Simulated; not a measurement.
## Honeycomb CdS monolayer in a perpendicular field

The cell holds 2 atoms: 1 S and 1 Cd. Its edges and angles: a = 4.231 Å, b = 4.231 Å, c = 18.000 Å, α = 90.0°, β = 90.0°, γ = 120.0°. Vacuum lies along c.

- method: plane-wave DFT, PBE-D3(BJ), built-in PAW (and 1 further level or step)
- program: unnamed code
- settings of one run: cutoff 420 eV, 12×12×1 k-mesh, smearing width 0.02585 eV, 1 layers, stack honeycomb CdS monolayer
- cost: 4 runs, 16 s in all on 2 threads of AMD EPYC 9R45, shared host (the runs of this entry)
- notes: The program’s warnings: xc potential rough in thin density. Semilocal functionals give gaps that are too small, and excitons are not included. Spin-orbit coupling is left out, which matters for the bands of elements this heavy.
- gap without field: 1.66 eV
- ionisation energy, upper face: 5.75 eV
- electron affinity, upper face: 4.08 eV
- equivalent conductor thickness, atoms held: 2.64 Å

The induced dipole equals that of a perfect conductor 2.64 Å thick, for a flat layer of atoms; an out-of-plane ε follows only once a thickness t is chosen, by 1 − 1/ε = 2.64 Å / t. The gap stays within 0.01 eV of 1.66 eV over the fields run, up to 0.1 V/Å in size.

[Hosts, paths, dates, database ids (printed as entryN), source tags and the programs' standing remarks are cut or masked in the printed files.]

[Maps of the electrostatic potential energy from the program leave out the sawtooth potential of an applied field or a dipole correction, so their vacuum need not be flat; planar profiles and work functions include it.]
